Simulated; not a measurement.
## Ir(100) / 2 layers Rh(100) / Ir(100): conductance against the smearing width

Wanted: the least effort in the smearing width that serves for the transmission of Ir(100) / 2 layers Rh(100) / Ir(100).

Calculated with an electronic-structure code; plane-wave DFT, PBE, PAW files; ballistic transport by layer matching (Landauer), zero bias.

## 1. The structure

The cell holds 10 atoms: 8 Ir and 2 Rh. Cell: a = 2.715 Å, b = 2.715 Å, c = 19.089 Å, α = 90.0°, β = 90.0°, γ = 90.0°. It derives from Ir and Rh. Regions: lead, 8 atoms (8 Ir); films, 2 atoms (2 Rh). The structure is stacked along c, and the current runs across the ab planes.

## 2. Rung 1

This rung of a ladder sets the smearing width to 0.4 eV, coarser than advised. Energies from -0.27 to 0.27 eV in steps of 0.036 eV cover the slope of the Fermi function at 300 K, so the program can form a conductance.

input.yaml reads:

```yaml
crystal:
  lattice:
    - [2.7148657757, 0.0, 0.0]
    - [0.0, 2.7148657757, 0.0]
    - [0.0, 0.0, 19.0891263613]
  atoms:
    - { symbol: Ir, position: [0.0, 0.0, 0.0502825526] }
    - { symbol: Ir, position: [0.5, 0.5, 0.1508476577] }
    - { symbol: Ir, position: [0.0, 0.0, 0.2514127629] }
    - { symbol: Ir, position: [0.5, 0.5, 0.3519778681] }
    - { symbol: Rh, position: [0.0, 0.0, 0.4511302103] }
    - { symbol: Rh, position: [0.5, 0.5, 0.5488697897] }
    - { symbol: Ir, position: [0.0, 0.0, 0.6480221319] }
    - { symbol: Ir, position: [0.5, 0.5, 0.7485872371] }
    - { symbol: Ir, position: [0.0, 0.0, 0.8491523423] }
    - { symbol: Ir, position: [0.5, 0.5, 0.9497174474] }
kpoints:
  mp_grid: { grid: [12, 12, 2] }
hamiltonian:
  xc: pbe
scf:
  occupations: { method: fermi_dirac, width: 0.4 }
output:
  transmission:
    leads: [[0, 1]]
    kmesh: [18, 18]
    e_range: [-0.27, 0.27]
    de: 0.036
```

Run with:

```
$ dft run input.yaml --threads 4 --pin off --max-ram 8192MiB --backend cpu --events-out ev --progress --plain --runs-dir out
```

Numbers of over 12 decimals in the logs are rounded to 6 here.

Log:

```text
band count auto-derived: 110 (N_el = 170.0; filled up to band 85; 102 by the electrons, moments and atoms)
Engine: dft, aarch64-unknown-linux-gnu
Pseudopotentials: kind: paw
Pseudopotential: Ir, paw, valence charge 17, recommended cutoff 420 eV (normal), Ir.paw
Pseudopotential: Rh, paw, valence charge 17, recommended cutoff 420 eV (normal), Rh.paw
Functional definition: PBE
  parameter kappa = 0.804
  parameter beta = 0.066725
  exchange = pbe_x(kappa = kappa, mu = beta*pi^2/3)
  correlation = pbe_c(beta = beta)
Crystal: 10 atoms, lattice volume = 140.696 Å³
Basis set: ecut = 420 eV, 2803 PW (Γ)
Bands: 110, of which v1, the nominal top of the filled ones, is band 85 counted from 1 (84 counted from 0)
Symmetry: 16 space group operations
Space group: P4/nmm (ITA 129), of the structure as read, at distance tolerance 5.2e-5 Å
k-points: 56 of 288
Non-local potential: Ir, projectors of the file, l = 0: 3, l = 1: 2, l = 2: 2, l = 3: 1
Non-local potential: Rh, projectors of the file, l = 0: 3, l = 1: 2, l = 2: 2, l = 3: 1
PAW form: soft (Blöchl's): semilocal exchange-correlation on the pseudo side does not see the compensation charge
PAW one-centre angular grid: Ir, 590 points (default); XC on 64 Gauss nodes
PAW one-centre angular grid: Rh, 590 points (default); XC on 64 Gauss nodes
Initial density: superposition of atomic densities (neutral atoms: chi_scale 0, normalization atom), corrected by the library's trained network
Initial wavefunctions: pseudopotential atomic-orbital guess
Functional: x = pbe(κ = 0.804, μ = 0.219515), c = pbe(β = 0.066725)
SCF iter   1: F=—  HF=-108290.936043 eV  |F-HF|=—  |Δ(HF+E_count)|=         —  Δρ=8.36e-3  dr2=3.21e-1  ethr=1.77e-3  ⟨swp⟩=5.6  Hψ=19706  notcnv=0  defer=2
preconditioner: auto → Kerker (q_TF=auto, 2.816 Å⁻¹)  [metal: Δε(μ)=0.003 eV  Ē_g=9.417 eV  σ=0.400 eV  W_gap=0.00  n_scr=52 (ndim 8)  ℏωp=29.7 eV  f_vac=0.000  D(μ)=10.44/eV (n_scr^D=134)]
SCF iter   2: F=—  HF=-108290.941374 eV  |F-HF|=—  |Δ(HF+E_count)|=   5.33e-3  Δρ=4.37e-3  dr2=1.04e-1  ethr=1.89e-4  ⟨swp⟩=1.0  Hψ=7112  notcnv=0  defer=2
SCF iter   3: F=—  HF=-108290.942510 eV  |F-HF|=—  |Δ(HF+E_count)|=   1.14e-3  Δρ=4.01e-4  dr2=5.93e-3  ethr=6.14e-5  ⟨swp⟩=1.0  Hψ=6126  notcnv=0  defer=2
SCF iter   4: F=—  HF=-108290.942414 eV  |F-HF|=—  |Δ(HF+E_count)|=   9.62e-5  Δρ=2.14e-4  dr2=7.36e-4  ethr=3.49e-6  ⟨swp⟩=1.0  Hψ=6126  notcnv=0  defer=2
SCF iter   5: F=—  HF=-108290.942409 eV  |F-HF|=—  |Δ(HF+E_count)|=   4.76e-6  Δρ=4.57e-5  dr2=2.05e-5  ethr=4.33e-7  ⟨swp⟩=1.0  Hψ=6126  notcnv=0  defer=2
SCF iter   6: F=—  HF=-108290.942393 eV  |F-HF|=—  |Δ(HF+E_count)|=   1.64e-5  Δρ=1.08e-5  dr2=5.49e-7  ethr=1.21e-8  ⟨swp⟩=1.0  Hψ=6126  notcnv=0  defer=2
SCF iter   7: F=-108290.942393 eV  HF=-108290.942393 eV  |F-HF|=8.95e-8  |Δ(HF+E_count)|=   1.87e-8  Δρ=3.97e-6  dr2=9.98e-8  ethr=5.88e-11  ⟨swp⟩=5.9  Hψ=14084  notcnv=0
SCF 1 converged in 7 iterations: F = -108290.942393 eV  dr2 = 9.98e-8
  greatest PAW one-centre occupation: 1.000 electrons in one spin orbital (limit 2), on the Ir atom at site 7 (counted from 0), in its partial waves of l = 0
transmission: 194 of 1925 steps passed
transmission: 385 of 1925 steps passed
[...]
transmission: 1925 of 1925 steps passed
SCF converged after 7 iterations
Free energy (F): -108290.942393 eV
Harris-Foulkes:  -108290.942393 eV  (|F-HF|=8.95e-8)
Internal energy: -108285.500201 eV  (E = F + TS)
E sigma→0 (E₀):  -108288.221297 eV
Entropy (-TS):   -5.442192 eV (-544.219 meV/atom)
Fermi energy:    25.102300 eV
--- Per-component energies (eV) ---
  E_band       = -820.415432
  E_kinetic    = 6139.254257
  E_local      = -11669.869879  (includes V_loc(G=0)·N_el)
  E_nonlocal   = 1292.632928
  E_hartree    = 4388.865007
  E_xc         = -2590.116207
  E_vxc        = -2961.429138  (∫ρ·V_xc dr)
  E_paw        = -80962.414371  (= ΣΔE_a)
  E_vpaw       = -2398.737227  (= ΣTr[D̂ρ^β])
  E_aug_tail   = 0.002141  (compensation charges beyond the density's cutoff)
  E_ewald      = -24883.854077
  E_smearing   = -5.442192  (= −TS)
  E_closure    = 0.000000  (closes the sum)
  Σ components = -108290.942393   (vs F -108290.942393, Δ=0.00e0)
--- Band table (eV; the first three rows and the last of 56) ---
  k-point 0: bands = [... 81 lower, 24.1608, 24.1608, 24.1745, 24.5834, 24.6188, 25.1382, 25.2037, 25.2722, ... 21 higher]
  k-point 1: bands = [... 81 lower, 24.0290, 24.3021, 24.3834, 24.8661, 24.8768, 24.8768, 24.9199, 25.0217, ... 21 higher]
  k-point 2: bands = [... 81 lower, 24.0454, 24.0783, 24.1047, 24.6426, 24.6701, 24.7079, 24.7770, 25.0880, ... 21 higher]
  k-point 55: bands = [... 81 lower, 25.9050, 26.6766, 26.6766, 26.6788, 26.6788, 26.6807, 26.6807, 26.8028, ... 21 higher]
--- Transmission ---
  basis      : 69 plane waves across, 35 finite elements along
  points     : 55, standing for a mesh of 18 x 18
  filling    : by the input's occupations and mesh, since the crystals that have channels conduct as metals do. If one of these is a semiconductor, that mesh has misplaced its level
  energies   : 16 from -0.270000 to 0.270000 eV about the Fermi level, 0.036000 eV apart; the leads are filled to 0.000000 eV, and channels, transmission and decay are at 0.018000 eV
  crystal 0  : Ir1, at the sites [0, 1], period 1.9197 Å, over 15.36 Å; its Hamiltonian steps by up to 0.2 meV
    offset         : up to 0.0000 Å between an atom of the period and one for which it stands
    filled         : 78.6 meV under the level at which it is neutral
    channels       : 1.888889e0 a spin
    conductance    : 1.9171e15 S/m² at 300 K; may be off by some 0.0 % by where its bands' edges are placed, 6.6 % from the k-mesh, 6.5 % from the distance to neutral
    slowest decay  : 0.0103 /Å at (0.4444, 0.2778)
  junction   : crystal 0 to crystal 0, 0.70 to 17.87 Å
    transmission   : 1.678106e0 a spin
    conductance    : 1.7419e15 S/m² at 300 K (1.8049e15 on every other point, 1.7428e15 on every other energy)
    error estimate : 0.1 % from the energy spacing and 0.0 % from band edges of the leads and from resonances (wavevectors taken as independent; lower de), 6.4 % from the k-mesh, 0.1 % from the steps of its leads' Hamiltonians or their offsets (lay more layers), 4.7 % from the distance to neutral
    resistance     : 5.2439e-5 Ω µm² beyond half of each lead's own
```

Run time: 31 s. Hardware: 4 threads of Arm Neoverse V2, shared host; peak memory 0.95 GiB; 1.9 min of CPU time.

The column dr2 measures how far the density is from self-consistency, as an energy; F and HF (Harris–Foulkes) agree once it is small.

The run finished; it serves as a test, and its numbers are not taken as the result.

## 3. Rung 2

This rung of a ladder sets the smearing width to 0.2 eV, coarser than advised.

Edit input.yaml of step 2 so:

```diff
@@ -21,3 +21,3 @@
 scf:
-  occupations: { method: fermi_dirac, width: 0.4 }
+  occupations: { method: fermi_dirac, width: 0.2 }
 output:
```

Log:

```text
[...]
Crystal: 10 atoms, lattice volume = 140.696 Å³
Basis set: ecut = 420 eV, 2803 PW (Γ)
Bands: 105, of which v1, the nominal top of the filled ones, is band 85 counted from 1 (84 counted from 0)
Symmetry: 16 space group operations
[...]
k-points: 56 of 288
[...]
SCF iter   1: F=—  HF=-108288.883140 eV  |F-HF|=—  |Δ(HF+E_count)|=         —  Δρ=6.25e-3  dr2=5.56e-1  ethr=1.77e-3  ⟨swp⟩=5.1  Hψ=18548  notcnv=0  defer=35
[...]
SCF iter   7: F=-108288.891969 eV  HF=-108288.891969 eV  |F-HF|=5.40e-8  |Δ(HF+E_count)|=   6.42e-9  Δρ=3.35e-6  dr2=6.07e-8  ethr=5.88e-11  ⟨swp⟩=7.8  Hψ=13929  notcnv=0
SCF 1 converged in 7 iterations: F = -108288.891969 eV  dr2 = 6.07e-8
[...]
transmission: 194 of 1925 steps passed
transmission: 385 of 1925 steps passed
[...]
transmission: 1925 of 1925 steps passed
SCF converged after 7 iterations
Free energy (F): -108288.891969 eV
[...]
Internal energy: -108287.551514 eV  (E = F + TS)
E sigma→0 (E₀):  -108288.221742 eV
Entropy (-TS):   -1.340455 eV (-134.046 meV/atom)
Fermi energy:    25.106274 eV
[...]
--- Band table (eV; the first three rows and the last of 56) ---
  k-point 0: bands = [... 81 lower, 24.1388, 24.1388, 24.1525, 24.5625, 24.6035, 25.1224, 25.1969, 25.2521, ... 16 higher]
  k-point 1: bands = [... 81 lower, 24.0064, 24.2843, 24.3638, 24.8514, 24.8583, 24.8583, 24.8993, 24.9959, ... 16 higher]
  k-point 2: bands = [... 81 lower, 24.0329, 24.0658, 24.0831, 24.6222, 24.6546, 24.6905, 24.7579, 25.0680, ... 16 higher]
  k-point 55: bands = [... 81 lower, 25.8956, 26.6450, 26.6450, 26.6482, 26.6482, 26.6513, 26.6513, 26.7759, ... 16 higher]
--- Transmission ---
  basis      : 69 plane waves across, 35 finite elements along
  points     : 55, standing for a mesh of 18 x 18
[...]
filled         : 48.3 meV under the level at which it is neutral
    channels       : 1.888889e0 a spin
[...]
slowest decay  : 0.0030 /Å at (0.3889, 0.3333)
  junction   : crystal 0 to crystal 0, 0.70 to 17.87 Å
    transmission   : 1.726518e0 a spin
[...]
resistance     : 4.8630e-5 Ω µm² beyond half of each lead's own
```

Wall time 30 s (4 threads); peak memory 0.92 GiB; 1.9 min of CPU time.

The run finished; it serves as a test, and its numbers are not taken as the result.

## 4. Rung 3

This rung of a ladder sets the smearing width to 0.1 eV.

Edit input.yaml of step 3 so:

```diff
@@ -21,3 +21,3 @@
 scf:
-  occupations: { method: fermi_dirac, width: 0.2 }
+  occupations: { method: fermi_dirac, width: 0.1 }
 output:
```

Log:

```text
[...]
Crystal: 10 atoms, lattice volume = 140.696 Å³
Basis set: ecut = 420 eV, 2803 PW (Γ)
Bands: 102, of which v1, the nominal top of the filled ones, is band 85 counted from 1 (84 counted from 0)
Symmetry: 16 space group operations
[...]
k-points: 56 of 288
[...]
SCF iter   1: F=—  HF=-108288.399537 eV  |F-HF|=—  |Δ(HF+E_count)|=         —  Δρ=5.61e-3  dr2=3.96e-1  ethr=1.77e-3  ⟨swp⟩=5.0  Hψ=17686  notcnv=0  defer=91
[...]
SCF iter   7: F=-108288.409773 eV  HF=-108288.409774 eV  |F-HF|=6.59e-8  |Δ(HF+E_count)|=   1.72e-9  Δρ=3.26e-6  dr2=7.22e-8  ethr=5.88e-11  ⟨swp⟩=6.4  Hψ=12634  notcnv=0
SCF 1 converged in 7 iterations: F = -108288.409773 eV  dr2 = 7.22e-8
[...]
transmission: 194 of 1925 steps passed
transmission: 385 of 1925 steps passed
[...]
transmission: 1925 of 1925 steps passed
SCF converged after 7 iterations
Free energy (F): -108288.409773 eV
[...]
Internal energy: -108288.112964 eV  (E = F + TS)
E sigma→0 (E₀):  -108288.261369 eV
Entropy (-TS):   -0.296809 eV (-29.681 meV/atom)
Fermi energy:    25.121794 eV
[...]
--- Band table (eV; the first three rows and the last of 56) ---
  k-point 0: bands = [... 81 lower, 24.1333, 24.1333, 24.1478, 24.5561, 24.5986, 25.1149, 25.1949, 25.2487, ... 13 higher]
  k-point 1: bands = [... 81 lower, 24.0034, 24.2795, 24.3579, 24.8445, 24.8521, 24.8521, 24.8946, 24.9882, ... 13 higher]
  k-point 2: bands = [... 81 lower, 24.0288, 24.0588, 24.0784, 24.6157, 24.6492, 24.6844, 24.7531, 25.0624, ... 13 higher]
  k-point 55: bands = [... 81 lower, 25.8798, 26.6356, 26.6356, 26.6429, 26.6429, 26.6491, 26.6491, 26.7687, ... 13 higher]
--- Transmission ---
  basis      : 69 plane waves across, 35 finite elements along
  points     : 55, standing for a mesh of 18 x 18
[...]
filled         : 28.2 meV under the level at which it is neutral
    channels       : 1.888889e0 a spin
[...]
slowest decay  : 0.0049 /Å at (0.3889, 0.3333)
  junction   : crystal 0 to crystal 0, 0.70 to 17.87 Å
    transmission   : 1.721084e0 a spin
[...]
resistance     : 5.1244e-5 Ω µm² beyond half of each lead's own
```

Run time: 31 s. Hardware: 4 threads; peak memory 0.91 GiB.

Numbers from this step:

| Item | Value |
| --- | --- |
| free energy | -108288.4098 eV |
| energy at zero smearing | -108288.2614 eV |
| Fermi energy | 25.12 eV |
| cell area | 7.370 Å² |
| step of the lead's potential | 4.2 meV |
| ballistic conductance of the lead | 2.00e15 S/m² |
| estimated errors of the lead's conductance | 0, 7.6, 2.4 % (band edges, k-mesh, distance from neutral) |
| lead conductance per cell | 1.900 G₀ |
| conductance of the junction | 1.81e15 S/m² |
| junction conductance per cell | 1.724 G₀ |
| estimated errors of the junction's conductance | 0, 0, 6.3, 1.4, 1.8 % (energy step, band edges, k-mesh, leads' steps, distance from neutral) |
| area resistance that the stack adds (contact term taken off, spin by spin) | 0.05124 fΩ m² |

Per spin. The transmission, zone mean by energy, zero at the Fermi level:

```
energy (eV)  transmission, zone mean
     -0.270                     1.70
     -0.234                     1.68
     -0.198                     1.69
     -0.162                     1.67
     -0.126                     1.66
     -0.090                     1.65
     -0.054                     1.66
     -0.018                     1.68
      0.018                     1.72
      0.054                     1.79
      0.090                     1.83
      0.126                     1.87
      0.162                     1.88
      0.198                     1.92
      0.234                     1.93
      0.270                     1.89
```

The lead's potential steps by 4.2 meV from period to period, small in itself. The program estimates the junction's conductance to 6.3 % from the k-mesh, 1.8 % from the leads' distance from neutral and 1.4 % from their steps.

## 5. Rung 4

This rung of a ladder sets the smearing width to 0.05 eV.

Edit input.yaml of step 4 so:

```diff
@@ -21,3 +21,3 @@
 scf:
-  occupations: { method: fermi_dirac, width: 0.1 }
+  occupations: { method: fermi_dirac, width: 0.05 }
 output:
```

Log:

```text
[...]
Crystal: 10 atoms, lattice volume = 140.696 Å³
Basis set: ecut = 420 eV, 2803 PW (Γ)
Bands: 102, of which v1, the nominal top of the filled ones, is band 85 counted from 1 (84 counted from 0)
Symmetry: 16 space group operations
[...]
k-points: 56 of 288
[...]
--- Transmission ---
  basis      : 69 plane waves across, 35 finite elements along
  points     : 55, standing for a mesh of 18 x 18
[...]
filled         : 17.1 meV under the level at which it is neutral
    channels       : 1.938272e0 a spin
[...]
slowest decay  : 0.0037 /Å at (0.3889, 0.3333)
  junction   : crystal 0 to crystal 0, 0.70 to 17.87 Å
    transmission   : 1.732998e0 a spin
[...]
resistance     : 5.4728e-5 Ω µm² beyond half of each lead's own
[key lines of the parts left out:]
SCF converged after 7 iterations
Free energy (F): -108288.303851 eV
Fermi energy:    25.136266 eV
```

Elapsed: 31 s, on 4 threads; peak memory 0.91 GiB.

This step gave:

* free energy: -108288.3039 eV
* energy at zero smearing: -108288.2712 eV
* Fermi energy: 25.14 eV
* step of the lead's potential: 4.6 meV
* ballistic conductance of the lead: 2.02e15 S/m²
* estimated errors of the lead's conductance: 0, 7.9, 1.5 % (band edges, k-mesh, distance from neutral)
* lead conductance per cell: 1.917 G₀
* conductance of the junction: 1.82e15 S/m²
* junction conductance per cell: 1.727 G₀
* estimated errors of the junction's conductance: 0.1, 0, 6.5, 1.3, 1.1 % (energy step, band edges, k-mesh, leads' steps, distance from neutral)
* area resistance that the stack adds (contact term taken off, spin by spin): 0.05473 fΩ m²

(Continued in part 2 of 2.)

[Logs are printed without paths, hosts, clocks, repeated set-up lines and the standing remarks that a program may print on its own settings, such as how far it seeks lower states.]

[Hosts, paths, dates, database ids (printed as entryN), source tags and the programs' standing remarks are cut or masked in the printed files.]
